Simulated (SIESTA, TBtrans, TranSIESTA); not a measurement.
# Green-function transport: C2 in line between two Rh chains (relaxed at zero bias, lead layers held), part 2 of 5

Aim: the current through C2 in line between two Rh chains (relaxed at zero bias, lead layers held) as the bias grows, with the potential solved under bias. The current runs along the third cell vector; the first and last atoms are layers of the leads.

SIESTA 5.4.2, TranSIESTA 5.4.2 and TBtrans 5.4.2; PBE, numerical atomic orbitals (DZP), PseudoDojo norm-conserving files converted to PSML; Green functions with half-infinite leads (the session's first sound run).

So far. Step 2 (Relaxation with the leads held): The path lists 7 of the run's 8 geometries; the energy of the last one is missing from the table. From the first geometry to the last the energy changes by -0.412 eV. Step 3 (Bulk run of the lead): SIESTA lists orbital radii in bohr. The longest on the lead's atoms, 7.30 bohr, is 3.86 Å, so two such orbitals overlap up to 7.72 Å; the nearest atoms of layers two apart are 11.50 Å apart.

### Step 4. Self-consistent junction, 0 V, case first run

This step: PBE, numerical atomic orbitals (DZP), PseudoDojo norm-conserving files converted to PSML; open system by non-equilibrium Green functions (TranSIESTA 5.4.2).

System of this step: C2 in line between two Rh chains as built, then relaxed. The cell holds 14 atoms: 12 Rh and 2 C. Cell: a = 9.000 Å, b = 9.000 Å, c = 30.071 Å, α = 90.0°, β = 90.0°, γ = 90.0°. Regions: left electrode layer, 4 atoms (4 Rh); scattering region, 6 atoms (4 Rh and 2 C); right electrode layer, 4 atoms (4 Rh). Vacuum lies along a and b. The structure's axis is c.

Now the junction itself. A periodic cycle gives a start, then the density is found from Green functions with open boundaries, summed on a complex contour that starts below the deepest valence shell.

File DEV.fdf:

```
SystemLabel DEV
NumberOfAtoms 14
NumberOfSpecies 2
%block ChemicalSpeciesLabel
  1 45 Rh
  2 6 C
%endblock ChemicalSpeciesLabel
LatticeConstant 1.0 Ang
%block LatticeVectors
  9.000000 0.000000 0.000000
  0.000000 9.000000 0.000000
  0.000000 0.000000 30.071400
%endblock LatticeVectors
AtomicCoordinatesFormat Ang
%block AtomicCoordinatesAndAtomicSpecies
  4.500000 4.500000 1.150000 1
  4.500000 4.500000 3.450000 1
  4.500000 4.500000 5.750000 1
  4.500000 4.500000 8.050000 1
  4.500000 4.500000 10.298060 1
  4.500000 4.500000 12.543693 1
  4.500000 4.500000 14.380955 2
  4.500000 4.500000 15.690444 2
  4.500000 4.500000 17.527709 1
  4.500000 4.500000 19.773348 1
  4.500000 4.500000 22.021400 1
  4.500000 4.500000 24.321400 1
  4.500000 4.500000 26.621400 1
  4.500000 4.500000 28.921400 1
%endblock AtomicCoordinatesAndAtomicSpecies
XC.Functional GGA
XC.Authors PBE
PAO.BasisSize DZP
PAO.EnergyShift 0.01 Ry
PAO.SplitNorm 0.15
Mesh.Cutoff 300 Ry
ElectronicTemperature 300 K
Spin non-polarized
MaxSCFIterations 200
SCF.MustConverge true
SCF.DM.Tolerance 0.002
SCF.H.Tolerance 0.03 eV
TS.SCF.DM.Tolerance 0.0001
TS.SCF.H.Tolerance 2.205e-04 Ry
SCF.Mixer.Method Pulay
SCF.Mixer.Weight 0.1
SCF.Mixer.History 10
WriteMullikenPop 1
%block kgrid.MonkhorstPack
  1 0 0 0.0
  0 1 0 0.0
  0 0 5 0.0
%endblock kgrid.MonkhorstPack
%block TS.Elecs
  Left
  Right
%endblock TS.Elecs
%block TS.Elec.Left
  HS ELEC.TSHS
  chemical-potential Left
  semi-inf-direction -A3
  electrode-position 1
  bulk true
  Eta 0.0001 eV
  Out-of-core true
  tbt.Out-of-core false
%endblock TS.Elec.Left
%block TS.Elec.Right
  HS ELEC.TSHS
  chemical-potential Right
  semi-inf-direction +A3
  electrode-position end -1
  bulk true
  Eta 0.0001 eV
  Out-of-core true
  tbt.Out-of-core false
%endblock TS.Elec.Right
%block TS.ChemPots
  Left
  Right
%endblock TS.ChemPots
%block TS.ChemPot.Left
  mu V/2
  contour.eq
    begin
      C-Left
      T-Left
    end
%endblock TS.ChemPot.Left
%block TS.Contour.C-Left
  part circle
  from -100.0 eV + V/2 to -10 kT + V/2
  points 40
  method g-legendre
%endblock TS.Contour.C-Left
%block TS.Contour.T-Left
  part tail
  from prev to inf
  points 10
  method g-fermi
%endblock TS.Contour.T-Left
%block TS.ChemPot.Right
  mu -V/2
  contour.eq
    begin
      C-Right
      T-Right
    end
%endblock TS.ChemPot.Right
%block TS.Contour.C-Right
  part circle
  from -100.0 eV - V/2 to -10 kT - V/2
  points 40
  method g-legendre
%endblock TS.Contour.C-Right
%block TS.Contour.T-Right
  part tail
  from prev to inf
  points 10
  method g-fermi
%endblock TS.Contour.T-Right
TS.Elecs.Neglect.Principal true
TS.Contours.Eq.Pole 2.5 eV
%block TS.Contours.nEq
  neq
%endblock TS.Contours.nEq
%block TS.Contour.nEq.neq
  part line
  from -|V|/2 - 5 kT to |V|/2 + 5 kT
  delta 0.02 eV
  method mid-rule
%endblock TS.Contour.nEq.neq
SaveElectrostaticPotential true
DM.UseSaveDM true
SolutionMethod transiesta
TS.Voltage 0 eV
TS.SCF.dQ.Converge false
TS.Contours.nEq.Eta 0.005 eV
```

Launch:

```
$ OMP_NUM_THREADS=1 mpirun -n 4 siesta DEV.fdf > main.scf0.out
```

Log:

```text
[set-up: chosen lines alone; mixer, timer, moment and ruler lines and repeats of a warning are left out throughout]
                           *  WELCOME TO SIESTA  *
reinit: Reading from file DEV.fdf
reinit: System Label: DEV
Semicore shell(s) with  8 electrons included in the valence for Rh
# WARNING: This information might be incomplete!
siesta: System type = chain
initatomlists: Number of atoms, orbitals, and projectors:     14   254   232
redata: Spin configuration                          = none
redata: Mesh Cutoff                                 =   300.0000 Ry
redata: Max. number of SCF Iter                     =      200
Total number of electrons:   212.000000
siesta: k-grid: Number of k-points = 3
ts: Voltage                                         =    0.0000 Volts
ts: Electronic temperature                          =  300.000000 K
ts: Solution method                                 =    BTD
ts:           >> Electrodes <<
ts: >> Left
ts:   Semi-infinite direction for electrode         = negative wrt. E3
ts:   Chemical shift                                =    0.000000 eV
ts:   Electronic temperature                        =  300.000000 K
ts:   Bulk H, S in electrode region                 =    T
ts: >> Right
ts:   Semi-infinite direction for electrode         = positive wrt. E3
ts:   Chemical shift                                =    0.000000 eV
ts:   Electronic temperature                        =  300.000000 K
ts:   Bulk H, S in electrode region                 =    T
ts:            >> Residual contour <<
ts:    Number of poles                              =   16
ts:          >> Equilibrium contour <<
 Left principal cell is perfect!
 Right principal cell is perfect!
Attempting to read DM, EDM from TSDE file... Failed...
Attempting to read DM from file... Failed...
transiesta: Initialization run using siesta
InitMesh: MESH = 96 x 96 x 320 = 2949120
InitMesh: Mesh cutoff (required, used) =   300.000   312.964 Ry
[...]
iscf     Eharris(eV)        E_KS(eV)     FreeEng(eV)     dDmax    Ef(eV) dHmax(eV)
   scf:    1   -38134.324904   -38428.899062   -38429.047350  1.315550 -1.973762 49.313906
   scf:    2   -35541.220347   -37635.572307   -37635.626896  2.533487 -1.858802188.629490
   scf:    3   -38822.129060   -38476.012708   -38476.212364  1.428547 -2.992921 54.357055
   scf:    4   -37978.551539   -38408.420451   -38408.548572  1.282338 -3.587878 38.856722
   scf:    5   -38524.402035   -38525.788067   -38525.874237  0.956168 -4.096431 26.559574
   scf:    6   -38557.713355   -38549.160905   -38549.307285  0.244289 -4.093065 12.699932
   scf:    7   -38533.049602   -38545.211866   -38545.326246  0.158571 -4.240789 16.521396
   scf:    8   -38504.225569   -38540.027056   -38540.133537  0.373215 -4.304471 24.318035
   scf:    9   -38470.902303   -38537.219242   -38537.356568  0.408086 -4.339575 29.362324
   scf:   10   -38294.181171   -38461.810051   -38461.868626  0.813934 -4.319698 64.361574
   scf:   11   -38421.141562   -38468.108712   -38468.262755  0.562433 -4.367498 55.718006
   scf:   12   -38552.434259   -38553.320304   -38553.475706  0.509362 -4.546626 14.469040
   scf:   13   -38554.837003   -38554.864101   -38555.021157  0.076606 -4.629258  9.604442
   scf:   14   -38559.050873   -38558.502047   -38558.659974  0.115078 -4.674448  6.821871
   scf:   15   -38559.585144   -38559.207201   -38559.367147  0.032925 -4.671996  4.568979
   scf:   16   -38560.690169   -38560.531284   -38560.700349  0.049609 -4.661172  3.259242
   scf:   17   -38560.658210   -38560.669175   -38560.834807  0.027241 -4.640921  2.105025
   scf:   18   -38560.380977   -38560.766986   -38560.944835  0.057376 -4.668100  1.443524
   scf:   19   -38560.825499   -38560.855439   -38561.032249  0.026021 -4.654137  0.819284
   scf:   20   -38560.878385   -38560.878808   -38561.055432  0.007636 -4.645756  0.558905
   scf:   21   -38560.878672   -38560.888823   -38561.066796  0.006974 -4.639801  0.385252
   scf:   22   -38560.881476   -38560.890116   -38561.069172  0.006648 -4.634807  0.429908
   scf:   23   -38560.896899   -38560.897633   -38561.080082  0.014471 -4.617545  0.150649
   scf:   24   -38560.891926   -38560.896457   -38561.080749  0.006507 -4.605168  0.247772
[... further lines left out ...]
ts-q:    75.250    67.190     0.666    67.190     0.666 -0.221E+00
ts-scf:    5   -48597.563842   -48602.303618   -48602.303618  0.084944 -4.596487  2.767467
ts-q:    75.623    67.190     0.666    67.190     0.666  0.152E+00
ts-scf:    6   -48605.401296   -48604.134520   -48604.134520  0.056586 -4.596487  1.319288
ts-q:    75.536    67.190     0.669    67.190     0.669  0.712E-01
ts-scf:    7   -48602.662481   -48603.398320   -48603.398320  0.008671 -4.596487  0.838128
ts-q:    75.276    67.190     0.687    67.190     0.686 -0.154E+00
ts-scf:    8   -48601.818627   -48602.738247   -48602.738247  0.037872 -4.596487  2.030971
ts-q:    75.391    67.190     0.687    67.190     0.687 -0.385E-01
ts-scf:    9   -48603.941434   -48603.358069   -48603.358069  0.018811 -4.596487  0.677752
ts-q:    75.457    67.190     0.687    67.190     0.687  0.282E-01
ts-scf:   10   -48604.033341   -48603.707999   -48603.707999  0.012648 -4.596487  0.247854
ts-q:    75.394    67.190     0.690    67.190     0.690 -0.285E-01
ts-scf:   11   -48603.626804   -48603.672515   -48603.672515  0.008920 -4.596487  0.353026
ts-q:    75.457    67.190     0.690    67.190     0.689  0.327E-01
ts-scf:   12   -48604.148112   -48603.918555   -48603.918555  0.008367 -4.596487  0.278879
ts-q:    75.429    67.190     0.690    67.190     0.690  0.591E-02
ts-scf:   13   -48603.710323   -48603.814836   -48603.814836  0.003683 -4.596487  0.014582
ts-q:    75.427    67.190     0.690    67.190     0.690  0.377E-02
ts-scf:   14   -48603.779297   -48603.797033   -48603.797033  0.000451 -4.596487  0.027204
ts-q:    75.429    67.190     0.690    67.190     0.690  0.597E-02
ts-scf:   15   -48603.800173   -48603.798665   -48603.798665  0.000474 -4.596487  0.002009
ts-q:    75.429    67.190     0.690    67.190     0.690  0.590E-02
ts-scf:   16   -48603.796928   -48603.797795   -48603.797795  0.000016 -4.596487  0.001929
SCF Convergence by DM+H criterion
max |DM_out - DM_in|         :     0.0000163480
max |H_out - H_in|      (eV) :     0.0019288362
     Q(TS) - Q(dev)          :     0.0059048348
SCF cycle converged after 16 iterations
[...]
siesta: E_KS(eV) =           -38560.8094
[...]
Max    3.029838    constrained
[...]
Max    3.029838    constrained
[...]
transiesta: Charge distribution, target =    212.00000
Total charge                  [Q]  :    212.00590
Device                        [D]  :     75.42883
Left                          [E1] :    67.19030
Left                 / device [C1] :     0.69011
Right                         [E2] :    67.18966
Right                / device [C2] :     0.69012
Other                         [O]  :      0.81688
Excess charge                [dQ]  :  5.90483E-03
[...]
siesta: Final energy (eV):
siesta:  Band Struct. =   -6351.011043
siesta:       Kinetic =   12995.024451
siesta:       Hartree =   30624.153289
siesta:         Edftu =       0.000000
siesta:       Eso     =       0.000000
siesta:    Ext. field =       0.000000
siesta:         Exch. =   -5910.578787
siesta:         Corr. =    -361.442928
siesta:     Bulk bias =       0.000000
siesta:   Exch.-corr. =   -6272.021714
siesta:  Ion-electron =  -75377.170289
siesta:       Ion-ion =    -530.795136
siesta:       Ekinion =       0.000000
siesta: D3 dispersion =       0.000000
siesta:         Total =  -38560.809400
ts:         E-dN  =       0.000000
ts:     Band Stru =   -2191.945901
ts:       Kinetic =    4475.861250
ts:      Ion-elec =  -76900.995483
ts:         Total =  -48603.797795
siesta:         Fermi =      -4.596487
siesta: Atomic forces (eV/Ang):
siesta:      1    0.000000    0.000000   -0.430899
siesta:      2   -0.000000   -0.000000    0.193529
siesta:      3   -0.000000   -0.000000    0.016988
siesta:      4   -0.000000    0.000000    2.010096
siesta:      5   -0.000000   -0.000000   -3.029838
siesta:      6    0.000000    0.000000    0.004613
siesta:      7    0.000000   -0.000000   -0.063595
siesta:      8   -0.000000   -0.000000    0.063434
siesta:      9   -0.000000   -0.000000   -0.004830
siesta:     10    0.000000   -0.000000    3.029473
siesta:     11    0.000000   -0.000000   -2.011144
siesta:     12   -0.000000    0.000000   -0.014470
siesta:     13    0.000000    0.000000   -0.190335
siesta:     14   -0.000000   -0.000000    0.426996
siesta: ----------------------------------------
siesta:    Tot   -0.000000   -0.000000    0.000016
[...]
WARNING: BASIS_ENTHALPY and BASIS_HARRIS_ENTHALPY files are deprecated. They will be removed in future releases.
[...]
Mulliken Atomic Populations:
Atom #   charge [q] valence [e]  Species
     1     0.002560   16.997440  Rh
     2    -0.011590   17.011590  Rh
     3     0.024761   16.975239  Rh
     4     0.040471   16.959529  Rh
     5    -0.070602   17.070602  Rh
     6     0.072284   16.927716  Rh
     7    -0.061113    4.061113  C
     8    -0.061120    4.061120  C
     9     0.072260   16.927740  Rh
    10    -0.070652   17.070652  Rh
    11     0.040595   16.959405  Rh
    12     0.024121   16.975879  Rh
    13    -0.011034   17.011034  Rh
    14     0.003156   16.996844  Rh
--------------------
 Total    -0.005905
[...]
dhscf: Vacuum level (max, mean) =    0.552676    0.160173 eV
[...]
Job completed
Job completed
```

Elapsed: 54 s, on 4 MPI ranks of Intel Xeon Platinum 8559C (Emerald Rapids), shared host; peak memory 1.1 GiB.

Numbers from this step:

```
orbitals                         : 254
excess charge of the open region : 0.0059 e
```

The open region is not held to a fixed charge; it ends 0.0059 electron over neutrality, which is small.

### Step 5. T(E) at 0 V, case first run

This step: PBE, numerical atomic orbitals (DZP), PseudoDojo norm-conserving files converted to PSML; open system by non-equilibrium Green functions (TBtrans 5.4.2).

With the Hamiltonian fixed, the transmission follows on an energy grid along the real axis; no further self-consistency is needed.

File TBT.fdf:

```
TS.Voltage 0 eV
%block TBT.k
  1 0 0 0.0
  0 1 0 0.0
  0 0 1 0.0
%endblock TBT.k
%block TBT.Contour.line
  from -2.0125 eV to 2.0125 eV
  delta 0.025 eV
  method mid-rule
%endblock TBT.Contour.line
TBT.T.Bulk true
TBT.DOS.Gf true
TBT.T.Eig 3
TBT.Elecs.Eta 0.0001 eV
TBT.DOS.A true
TBT.Current.Orb true
%include DEV.fdf
```

Launch:

```
$ OMP_NUM_THREADS=1 mpirun -n 4 tbtrans TBT.fdf > main.tbt0.out
```

Log:

```text
[set-up: chosen lines alone; mixer, timer, moment and ruler lines and repeats of a warning are left out throughout]
                           *  WELCOME TO TBtrans  *
reinit: Reading from file TBT.fdf
reinit: System Label: DEV
tbt: Number of transport k-points = 1
tbt: Electronic temperature (reference)             =  300.0000 K
tbt: No applied bias
tbt:           >> Electrodes <<
tbt: >> Left
tbt:   Chemical shift                               =    0.000000 eV
tbt:   Electronic temperature                       =  300.000000 K
tbt:   Electrode self-energy imaginary Eta          =  0.1000E-03 eV
tbt: >> Right
tbt:   Chemical shift                               =    0.000000 eV
tbt:   Electronic temperature                       =  300.000000 K
tbt:   Electrode self-energy imaginary Eta          =  0.1000E-03 eV
ts:              >> TBtrans contour <<
 Left principal cell is perfect!
 Right principal cell is perfect!
Region (6): [A]-device
  [ 5 -- 10 ]
  [ 1 -- 4 ]
  [ 5 -- 8 ]
  [ 11 -- 14 ]
  [ 7 -- 10 ]
Region (2): [TRI] device region
tbt: [memory] sum of electrode and sparse: 1.233 MB
tbt: Estimated file size of DEV.TBT.nc: 5.100 MB
[...]
Currents (ensure entire Fermi function window):
Left -> Right, V [V] / I [A]:  0.00000     V /  0.00000     A
Left -> Right, V [V] / P [W]:  0.00000     V /  0.00000     W
```

It took 3 s on 4 MPI ranks; peak memory 0.19 GiB.

This step gave:

```
transmission at the Fermi level : 2.302
open channels of the lead       : 5.987
conductance                     : 2.302 G₀
thermopower                     : 0.5294 μV/K
```

One spin. Table of transmission by energy, zero at the Fermi level:

```csv
energy (eV),transmission
-2.000,2.19
-1.900,2.19
-1.800,2.19
-1.700,2.19
-1.600,2.19
-1.500,2.19
-1.400,2.20
-1.300,2.20
-1.200,2.21
-1.100,2.23
-1.000,2.23
-0.900,2.25
-0.800,2.27
-0.700,2.29
-0.600,2.31
-0.500,2.33
-0.400,2.33
-0.300,2.33
-0.200,2.33
-0.100,2.32
0.000,2.30
0.100,2.28
0.200,2.27
0.300,2.25
0.400,2.25
0.500,2.25
0.600,2.26
0.700,2.29
0.800,2.37
0.900,3.00
1.000,2.34
1.100,1.62
1.200,0.130
1.300,0.0985
1.400,0.0797
1.500,0.0675
1.600,0.0591
1.700,0.0531
1.800,0.0487
1.900,0.0454
2.000,0.0428
```

Mulliken DOS an atom, one spin over height of the atomic layer and energy from the Fermi level.

Ten even steps from '_' (0.02 states/eV) to '@' (3.98 states/eV), each cell a mean:
```
____________
____________
____________
____________
____________
::..____..::
--::____::--
::..____..::
....____....
....____....
....____....
%%@@____@@%%
::%%____%%::
..**____**..
--==____==--
**--____--**
##::____::##
____________
____________
____________
____________
____________
```
Columns: height of the atomic layer (Å) from 10.3 to 19.8 (not evenly spaced); rows upwards: energy from the Fermi level (eV) from -2 to 2.

One spin. The open channels of the lead by energy, zero at the Fermi level:

```csv
energy (eV),open channels of the lead
-2.000,3.00
-1.900,3.00
-1.800,3.00
-1.700,3.00
-1.600,3.00
-1.500,3.00
-1.400,3.00
-1.300,3.00
-1.200,3.00
-1.100,3.00
-1.000,5.98
-0.900,5.99
-0.800,5.99
-0.700,5.99
-0.600,6.00
-0.500,6.00
-0.400,6.00
-0.300,6.00
-0.200,5.99
-0.100,5.99
0.000,5.99
0.100,4.00
0.200,4.00
0.300,4.00
0.400,4.00
0.500,4.00
0.600,4.00
0.700,4.00
0.800,4.00
0.900,3.00
1.000,3.00
1.100,3.00
1.200,1.000
1.300,1.000
1.400,1.000
1.500,1.000
1.600,1.000
1.700,1.000
1.800,1.000
1.900,1.000
2.000,1.000
```

The density of states, device has structure finer than the step of the table below, so its rows give means over 0.2 eV, whole bins alone (the curve runs from -2 to 2 eV). Peaks (eV: height): -1.00: 20.2, 0.00: 24.0, 0.90: 6.44.

One spin; device region. Density of states, device against energy, zero at the Fermi level; means over each step:

```csv
energy (eV),"density of states, device (states/eV)"
-1.8,1.85
-1.6,1.83
-1.4,1.84
-1.2,1.90
-1.0,8.73
-0.8,8.37
-0.6,7.06
-0.4,7.36
-0.2,10.8
0.0,11.5
0.2,2.77
0.4,2.97
0.6,3.40
0.8,4.70
1.0,4.20
1.2,0.883
1.4,0.404
1.6,0.336
1.8,0.306
```

Eigenchannel transmission against energy, zero at the Fermi level:

```csv
energy (eV),channel 1,channel 2,channel 3
-2.000,1.000,1.000,0.189
-1.900,1.000,1.000,0.188
-1.800,0.999,0.999,0.188
-1.700,0.999,0.999,0.189
-1.600,0.998,0.998,0.192
-1.500,0.998,0.998,0.196
-1.400,0.997,0.997,0.202
-1.300,0.997,0.997,0.210
-1.200,0.997,0.997,0.220
-1.100,0.998,0.998,0.231
-1.000,0.999,0.999,0.236
-0.900,0.999,0.999,0.253
-0.800,1.000,1.000,0.273
-0.700,1.000,1.000,0.293
-0.600,0.999,0.999,0.313
-0.500,0.997,0.997,0.331
-0.400,0.994,0.994,0.344
-0.300,0.991,0.991,0.353
-0.200,0.986,0.986,0.357
-0.100,0.981,0.981,0.355
0.000,0.977,0.977,0.349
0.100,0.972,0.972,0.340
0.200,0.969,0.969,0.329
0.300,0.968,0.968,0.319
0.400,0.968,0.968,0.310
0.500,0.971,0.971,0.305
0.600,0.977,0.977,0.308
0.700,0.984,0.984,0.325
0.800,0.993,0.993,0.387
0.900,1.000,0.999,0.999
1.000,0.992,0.992,0.354
1.100,0.712,0.712,0.192
1.200,0.130,1.5e-7,1.5e-7
1.300,0.0985,1.4e-8,1.4e-8
1.400,0.0797,3.6e-9,3.6e-9
1.500,0.0675,1.4e-9,1.4e-9
1.600,0.0591,6.8e-10,6.8e-10
1.700,0.0531,4.0e-10,4.0e-10
1.800,0.0487,2.6e-10,2.6e-10
1.900,0.0454,1.9e-10,1.9e-10
2.000,0.0428,1.5e-10,1.5e-10
```

The conductance is 2.30 G0. By hand: With G0 = 2e²/h = 77.48 µS, G = 2.30 × 77.48 µS = 178 µS, a resistance of 5.61 kΩ.

[end of part 2 of 5]

[Logs are printed without paths, hosts, clocks, repeated set-up lines and the standing remarks that a program may print on its own settings, such as how far it seeks lower states.]

[Hosts, paths, dates, database ids (printed as entryN), source tags and the programs' standing remarks are cut or masked in the printed files.]

[The hand estimate by Mott's formula is printed only where it lies within 25 % of the full integral.]
